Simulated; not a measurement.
## BaSe4S (built on the sites of a database entry of BaSO4): a soft mode frozen in

Aim: this structure of BaSe4S (built on the sites of a database entry of BaSO4) is to be tested for unstable modes, and one is followed downhill.

Calculated with an electronic-structure code; DFT PBEsol, scalar-relativistic, plane waves, norm-conserving pseudopotentials.

The structure was built from a prototype and need not be the compound's stable phase.

**1. Starting point**

Symmetry: F-43m, No. 216, cubic system. Conventional cell: a = 9.402 Å, b = 9.402 Å, c = 9.402 Å, α = 90.00°, β = 90.00°, γ = 90.00°. Nearest to Ba lie 12 Se at 3.87 Å. S has 4 Se at 2.24 Å nearest. Se has 1 S at 2.24 Å and 3 Ba at 3.87 Å nearest. Farther neighbours and most contacts between anions are not listed.

Coordinates:

```cif
data_structure
_symmetry_space_group_name_H-M 'F-43m'
_symmetry_Int_Tables_number 216
_cell_length_a 9.4023
_cell_length_b 9.4023
_cell_length_c 9.4023
_cell_angle_alpha 90.000
_cell_angle_beta 90.000
_cell_angle_gamma 90.000
_cell_volume 831.19
loop_
_atom_site_label
_atom_site_type_symbol
_atom_site_symmetry_multiplicity
_atom_site_Wyckoff_symbol
_atom_site_fract_x
_atom_site_fract_y
_atom_site_fract_z
_atom_site_occupancy
Ba1 Ba 4 b 0.50000 0.00000 0.00000 1
S1 S 4 a 0.00000 0.00000 0.00000 1
Se1 Se 16 e 0.13776 0.36224 0.63776 1
```

**2. Linear response at the zone centre**

The cell comes from relaxations at this level that are not shown. The zone centre is the only wavevector solved here; it holds the modes that light can see, as far as symmetry allows. No field response is asked, since the mesh shows no gap.

Contents of input.yaml:

```yaml
crystal:
  lattice:
    - [0.0, 4.7011456415, 4.7011456415]
    - [4.7011456415, 0.0, 4.7011456415]
    - [4.7011456415, 4.7011456415, 0.0]
  atoms:
    - { symbol: Ba, position: [0.5, 0.5, 0.5] }
    - { symbol: S, position: [0.0, 0.0, 0.0] }
    - { symbol: Se, position: [0.1377626498, 0.1377626498, 0.1377626498] }
    - { symbol: Se, position: [0.5867120506, 0.1377626498, 0.1377626498] }
    - { symbol: Se, position: [0.1377626498, 0.5867120506, 0.1377626498] }
    - { symbol: Se, position: [0.1377626498, 0.1377626498, 0.5867120506] }
kpoints:
  mp_grid: { grid: [8, 8, 8] }
hamiltonian:
  xc: pbesol
  pseudopotentials: { kind: nc }
scf:
  occupations: { method: methfessel_paxton, width: 0.2 }
output:
  eigenvalues: true
phonons:
  method: dfpt
```

Run with:

```sh
dft run input.yaml --threads 8 --pin off --max-ram 14336MiB --backend cpu --events-out ev --progress --plain --runs-dir out
```

Numbers of over 12 decimals in the logs are rounded to 6 here.

Log:

```text
Engine: dft, aarch64-unknown-linux-gnu
Pseudopotentials: kind: nc
Pseudopotential: Ba, nc, valence charge 10, recommended cutoff 770 eV (normal), Ba.nc.paw (PseudoDojo's, or run here from an input of PseudoDojo's: the run reads no file of this project's for it)
Pseudopotential: S, nc, valence charge 6, recommended cutoff 707.496042 eV (normal), S.nc.paw (PseudoDojo's, or run here from an input of PseudoDojo's: the run reads no file of this project's for it)
Pseudopotential: Se, nc, valence charge 16, recommended cutoff 1170.089609 eV (normal), Se.nc.paw (PseudoDojo's, or run here from an input of PseudoDojo's: the run reads no file of this project's for it)
Functional definition: PBEsol
  exchange = pbesol_x
  correlation = pbesol_c
Crystal: 6 atoms, lattice volume = 207.798 Å³
Basis set: ecut = 1170.089609 eV, 18883 PW (Γ), exchange–correlation on 150×150×150 points (8 copies of the dense FFT grid, shifted against one another)
Bands: 48, of which v1, the nominal top of the filled ones, is band 40 counted from 1 (39 counted from 0)
Symmetry: 24 space group operations
k-points: 150 of 512 (irreducible under 2 space group operations, time reversal used)
Non-local potential: Ba, projectors of the file, l = 0: 2, l = 1: 2, l = 2: 2, l = 3: 2
Non-local potential: S, projectors of the file, l = 0: 2, l = 1: 2, l = 2: 2
Non-local potential: Se, projectors of the file, l = 0: 2, l = 1: 2, l = 2: 2
Initial density: superposition of atomic densities (chi_scale 0.1, normalization cell, long waves kept (reshape's long-wave potential 0.01 eV rms))
Initial wavefunctions: pseudopotential atomic-orbital guess
Functional: x = pbesol(κ = 0.804, μ = 0.123457), c = pbesol(β = 0.046)
SCF iter   1: F=—  HF=-14248.561557 eV  |F-HF|=—  |Δ(HF+E_count)|=         —  Δρ=4.07e-2  dr2=1.17e1  ethr=3.10e-3  ⟨swp⟩=20.2  Hψ=46330  notcnv=0  defer=12
preconditioner: auto → LDOS  [metal: Δε(μ)=0.007 eV  Ē_g=7.369 eV  σ=0.200 eV  W_gap=0.03  n_scr=58 (ndim 8)  ℏωp=14.6 eV  f_vac=0.156  D(μ)=3.54/eV (n_scr^D=14)  β→1.0]
SCF iter   2: F=—  HF=-14245.660925 eV  |F-HF|=—  |Δ(HF+E_count)|=    2.90e0  S|Δr|=    0.00e0  Δρ=1.05e-2  dr2=5.19e-1  ethr=3.10e-3  ⟨swp⟩=8.2  Hψ=19390  notcnv=0  defer=206
SCF iter   3: F=—  HF=-14245.535100 eV  |F-HF|=—  |Δ(HF+E_count)|=   1.26e-1  S|Δr|=    0.00e0  Δρ=3.02e-3  dr2=3.77e-2  ethr=6.48e-4  ⟨swp⟩=4.5  Hψ=12275  notcnv=0  defer=316
SCF iter   4: F=—  HF=-14245.524346 eV  |F-HF|=—  |Δ(HF+E_count)|=   1.08e-2  S|Δr|=    0.00e0  Δρ=6.00e-4  dr2=8.62e-4  ethr=4.71e-5  ⟨swp⟩=2.2  Hψ=9804  notcnv=0  defer=316
SCF iter   5: F=—  HF=-14245.524336 eV  |F-HF|=—  |Δ(HF+E_count)|=   1.01e-5  S|Δr|=    0.00e0  Δρ=1.11e-4  dr2=7.46e-5  ethr=1.08e-6  ⟨swp⟩=3.2  Hψ=12342  notcnv=0  defer=314
SCF iter   6: F=—  HF=-14245.524370 eV  |F-HF|=—  |Δ(HF+E_count)|=   3.39e-5  S|Δr|=    0.00e0  Δρ=1.95e-5  dr2=6.68e-7  ethr=9.33e-8  ⟨swp⟩=2.2  Hψ=9682  notcnv=0  defer=313
SCF iter   7: F=—  HF=-14245.524874 eV  |F-HF|=—  |Δ(HF+E_count)|=   5.05e-4  S|Δr|=    0.00e0  Δρ=4.21e-6  dr2=9.28e-8  ethr=8.35e-10  ⟨swp⟩=3.6  Hψ=15278  notcnv=0  defer=315
SCF iter   8: F=—  HF=-14245.524874 eV  |F-HF|=—  |Δ(HF+E_count)|=   3.14e-8  S|Δr|=    0.00e0  Δρ=7.00e-7  dr2=2.10e-9  ethr=1.16e-10  ⟨swp⟩=2.1  Hψ=9967  notcnv=0  defer=315
SCF iter   9: F=—  HF=-14245.524874 eV  |F-HF|=—  |Δ(HF+E_count)|=  4.18e-10  S|Δr|=    0.00e0  Δρ=1.00e-7  dr2=4.63e-11  ethr=2.63e-12  ⟨swp⟩=3.8  Hψ=12942  notcnv=0  defer=315
SCF iter  10: F=-14245.524874 eV  HF=-14245.524874 eV  |F-HF|=1.82e-12  |Δ(HF+E_count)|=  2.36e-11  S|Δr|=    0.00e0  Δρ=1.64e-8  dr2=4.20e-13  ethr=1.00e-12  ⟨swp⟩=29.0  Hψ=66263  notcnv=0
SCF 1 converged in 10 iterations: F = -14245.524874 eV  dr2 = 4.20e-13
DFPT response loops at Γ: preconditioner auto → none (partly filled bands, converged f_vac=0.202); β = 0.50; Broyden in place of MSR1
the run's response loops start from zero, take more passes and end by a threshold: the memory limit or budget leaves too little room for the subspace of the ground state's own states beside the solves, or none could be made (phonons.method)
SCF converged after 10 iterations
Stability not checked: this state was not tested for a lower state beside it, because cold or Methfessel-Paxton smearing, or corrected tetrahedra, fill the levels in a way that the test cannot read (fill_not_monotonic; see scf.lower_state_search)
Free energy (F): -14245.524874 eV
Harris-Foulkes:  -14245.524874 eV  (|F-HF|=1.82e-12)
Internal energy: -14245.519714 eV  (E = F + TS)
E sigma→0 (E₀):  -14245.523584 eV
Entropy (-TS):   -0.005160 eV (-0.860 meV/atom)
Fermi energy:    5.822802 eV
Step filling:    the computed levels leave a gap of 0.0000 eV = 0.0 smearing widths at the electron count; against every level under it full and every level over it empty, smearing changes F+E_penalty+E_count by -5.273 meV and its σ→0 estimate by -3.983 meV
--- Per-component energies (eV) ---
  E_band       = -1782.028158
  E_kinetic    = 8813.067564
  E_local      = -13993.357232  (includes V_loc(G=0)·N_el)
  E_nonlocal   = -5572.184451
  E_hartree    = 5517.499358
  E_xc         = -2871.306955
  E_vxc        = -2064.552735  (∫ρ·V_xc dr)
  E_ewald      = -6139.237997
  E_smearing   = -0.005160  (= −TS)
  E_closure    = 0.000000  (closes the sum)
  Σ components = -14245.524874   (vs F -14245.524874, Δ=0.00e0)
--- Band table (eV; the first three rows and the last of 150) ---
  k-point 0: bands = [... 36 lower, 4.3723, 4.3723, 6.0426, 6.0426, 6.0426, 7.6671, 7.6671, 7.6671, ... 4 higher]
  k-point 1: bands = [... 36 lower, 4.2942, 4.5435, 5.8106, 5.8106, 6.0460, 7.6483, 7.8793, 7.8793, ... 4 higher]
  k-point 2: bands = [... 36 lower, 4.0549, 4.8747, 5.4345, 5.4345, 6.0544, 7.7211, 8.2043, 8.2043, ... 4 higher]
  k-point 149: bands = [... 36 lower, 3.3920, 5.1138, 5.1138, 5.3166, 6.0664, 8.0291, 8.2354, 8.4397, ... 4 higher]
--- Phonons (Γ-DFPT): 3 representative perturbations + reference, on 150 of 512 k-points (Σ response iterations 26) ---
  k mesh reduced under 2 symmetry operations, with k and −k counted as one. Each operation leaves every solved perturbation unchanged. A smaller set is not used because it would not reduce the number of displacements times k-points to solve
  ASR residual: 4.128e-5 → 0.000e0 eV/Å²; symmetrization residual: 1.084e-5 eV/Å²
  ASR residual per site (eV/Å²): 1.59e-5 6.90e-6 4.13e-5 4.13e-5 4.13e-5 4.13e-5
  Γ frequencies (cm⁻¹): -120.15 -120.15 -120.15 -53.22 -53.22 -53.22 0.00 0.00 0.00 46.23 46.23 46.23 55.88 55.88 187.48 318.16 318.16 318.16
  non-analytic LO–TO correction: not included (Born effective charges unavailable; polar crystals: no LO–TO splitting at Γ)
```

Elapsed: 14 min, on 8 threads of Arm Neoverse V2, shared host; peak memory 13 GiB; 1.9 h of CPU time.

In the SCF lines HF is the Harris–Foulkes energy and dr2 the Hartree energy of the density residual, in eV; the loop may stop once dr2 is under the threshold and the program's other checks hold. Hψ counts applications of the Hamiltonian.

Numbers from this step:

```yaml
volume_per_atom: 34.63 Å³
gap_on_the_k_mesh: 0 eV
sum_rule_residual_before_enforcement: 4.13e-5 eV/Å²
point_group: -43m
highest_optical_mode_at_the_zone_centre_no_lo_to_term: 318.2 cm⁻¹
lowest_optical_zone_centre_mode: -120.2 cm⁻¹
```

Patterns of degenerate modes are one choice out of their space. Modes at Γ, with each element's share of the kinetic energy (negative means imaginary):

```
mode  frequency (cm⁻¹)  symmetry  Ba %  S %  Se %
   1            -120.2        T1     0    0   100
   2            -120.2        T1     0    0   100
   3            -120.2        T1     0    0   100
   4             -53.2        T2    53    0    47
   5             -53.2        T2    53    0    47
   6             -53.2        T2    53    0    47
   7               0.0  acoustic    28    7    65
   8               0.0  acoustic    28    7    65
   9               0.0  acoustic    28    7    65
  10              46.2        T2    19    6    75
  11              46.2        T2    19    6    75
  12              46.2        T2    19    6    75
  13              55.9         E     0    0   100
  14              55.9         E     0    0   100
  15             187.5        A1     0    0   100
  16             318.2        T2     0   87    13
  17             318.2        T2     0   87    13
  18             318.2        T2     0   87    13
```

Displacements in mode 3 (-120.2 cm⁻¹), the largest set to 1:
```
Ba1  0.00  0.00  0.00
S2   0.00  0.00  0.00
Se3 -0.53  1.00 -0.47
Se4  0.53 -0.41  0.94
Se5 -0.06 -1.00 -0.94
Se6  0.06  0.41  0.47
```

Displacements in mode 14 (55.9 cm⁻¹), the largest set to 1:
```
Ba1  0.00  0.00  0.00
S2   0.00  0.00  0.00
Se3 -0.20 -0.80  1.00
Se4 -0.20  0.80 -1.00
Se5  0.20 -0.80 -1.00
Se6  0.20  0.80  1.00
```

Before it was imposed, the acoustic sum rule was missed by 4.1e-5 eV/Å². Small misses are needed for a sound result but don't prove that mesh and cutoff are converged. The lowest optical mode is imaginary, 120.2i cm⁻¹, so the energy falls along it.

**3. The mode frozen in, largest atomic shift 0 Å**

The mode followed lies at Γ with frequency 120.2i cm⁻¹ and is 3-fold degenerate, the softest among the wavevectors solved. At small amplitude the distorted cell has space group no. 82 by a symmetry search on the positions. The undistorted cell that holds it gives the zero of energy on the same k mesh.

Edit input.yaml of step 2 so:

```diff
@@ -20,4 +20,4 @@
 output:
+  forces: true
+  stress: true
   eigenvalues: true
-phonons:
-  method: dfpt
```

Log:

```text
[...]
Crystal: 6 atoms, lattice volume = 207.798 Å³
Basis set: ecut = 1170.089609 eV, 18883 PW (Γ), exchange–correlation on 150×150×150 points (8 copies of the dense FFT grid, shifted against one another)
Bands: 48, of which v1, the nominal top of the filled ones, is band 40 counted from 1 (39 counted from 0)
Symmetry: 24 space group operations
[...]
k-point 0: bands = [... 36 lower, 4.3722, 4.3722, 6.0424, 6.0424, 6.0424, 7.6670, 7.6670, 7.6670, ... 4 higher]
  k-point 1: bands = [... 36 lower, 4.2941, 4.5435, 5.8105, 5.8105, 6.0459, 7.6483, 7.8792, 7.8792, ... 4 higher]
  k-point 2: bands = [... 36 lower, 4.0548, 4.8746, 5.4344, 5.4344, 6.0543, 7.7210, 8.2042, 8.2042, ... 4 higher]
  k-point 28: bands = [... 36 lower, 3.9346, 4.6623, 4.7645, 4.8069, 7.2257, 7.5884, 8.6092, 8.6659, ... 4 higher]
[key lines of the parts left out:]
SCF converged after 7 iterations
Free energy (F): -14245.524874 eV
Fermi energy:    5.822694 eV
P = ⅓ Tr σ = -0.0011 GPa (-0.011 kbar)
```

It took 13 s on 8 threads; peak memory 2.2 GiB.

This step gave:

| Item | Value |
| --- | --- |
| pressure | -0.001099 GPa |
| energy from the undistorted cell | 0 meV/atom |

The run ends at a pressure of 0.00 GPa.

**4. The mode frozen in, largest atomic shift 0.6 Å**

The atoms are moved along the unstable eigenvector, the largest shift by 0.6 Å, with the cell fixed.

input.yaml, the sections that differ from step 3:

```yaml
crystal:
  lattice:
    - [0.0, 4.7011456415, 4.7011456415]
    - [4.7011456415, 0.0, 4.7011456415]
    - [4.7011456415, 4.7011456415, 0.0]
  atoms:
    - { symbol: Ba, position: [0.5, 0.5, 0.5] }
    - { symbol: S, position: [0.0, 0.0, 0.0] }
    - { symbol: Se, position: [0.1377626498, 0.047515697, 0.2280096026] }
    - { symbol: Se, position: [0.5867120506, 0.2280096026, 0.047515697] }
    - { symbol: Se, position: [0.047515697, 0.5867120506, 0.1377626498] }
    - { symbol: Se, position: [0.2280096026, 0.1377626498, 0.5867120506] }
# kpoints, hamiltonian, scf, output: as in step 3
```

Log:

```text
[...]
Crystal: 6 atoms, lattice volume = 207.798 Å³
Basis set: ecut = 1170.089609 eV, 18883 PW (Γ), exchange–correlation on 150×150×150 points (8 copies of the dense FFT grid, shifted against one another)
Bands: 48, of which v1, the nominal top of the filled ones, is band 40 counted from 1 (39 counted from 0)
Symmetry: 4 space group operations
[...]
k-point 0: bands = [... 36 lower, 4.0258, 4.3971, 5.2964, 5.2964, 5.8440, 6.8919, 7.3921, 7.3921, ... 2 higher]
  k-point 1: bands = [... 36 lower, 3.9373, 4.3276, 5.1897, 5.2608, 5.8888, 6.8911, 7.4486, 7.5306, ... 2 higher]
  k-point 2: bands = [... 36 lower, 3.7871, 4.2216, 4.9034, 5.2211, 5.9471, 6.9697, 7.5451, 7.7487, ... 2 higher]
  k-point 77: bands = [... 36 lower, 3.8645, 4.2061, 4.4953, 4.8911, 6.3020, 6.8886, 7.6049, 8.3131, ... 2 higher]
[key lines of the parts left out:]
SCF converged after 10 iterations
Free energy (F): -14246.376901 eV
Fermi energy:    5.584797 eV
P = ⅓ Tr σ = -2.9273 GPa (-29.273 kbar)
```

Run time: 39 s. Hardware: 8 threads; peak memory 3 GiB; 5.1 min of CPU time.

This step gave:

| Quantity | Value |
| --- | --- |
| pressure | -2.927 GPa |
| gap on the k-mesh | 0.5476 eV |
| energy from the undistorted cell | -142.6 meV/atom |

The energy, extrapolated to zero smearing, is -142.56 meV/atom against the undistorted cell.

The run ends at a pressure of -2.93 GPa, with forces up to 0.72 eV/Å.

**5. Energy along the mode, all amplitudes (two of the runs are shown above)**

An imaginary frequency means negative curvature, so the energy should fall and then rise again as anharmonic terms take over.

This step gave:

| Item | Value |
| --- | --- |
| depth at the lowest point sampled | 142.6 meV/atom |
| largest atomic shift at that point | 0.6 Å |

Table of energy from the parent by largest atomic shift:

```
largest atomic shift (Å)  energy from the parent (meV/atom)
                   0.000                                  0
                   0.040                              -2.35
                   0.080                              -9.04
                   0.140                              -25.2
                   0.220                              -53.1
                   0.320                              -90.2
                   0.450                               -129
                   0.600                               -143
```

Displacement at unit largest shift by atom:

```
atom  x (Å)   y (Å)   z (Å)   size
 Ba1  0.000   0.000   0.000  0.000
  S2  0.000   0.000   0.000  0.000
 Se3  0.000   0.707  -0.707  1.000
 Se4  0.000  -0.707   0.707  1.000
 Se5  0.000  -0.707  -0.707  1.000
 Se6  0.000   0.707   0.707  1.000
```

The lowest of the steps tried is the last one, at 0.6 Å, 143 meV/atom below the parent; the bottom of the well need not coincide with a step.

[end of part 1 of 3]

[Logs are printed without paths, hosts, clocks, repeated set-up lines and the standing remarks that a program may print on its own settings, such as how far it seeks lower states.]

[Hosts, paths, dates, database ids (printed as entryN), source tags and the programs' standing remarks are cut or masked in the printed files.]
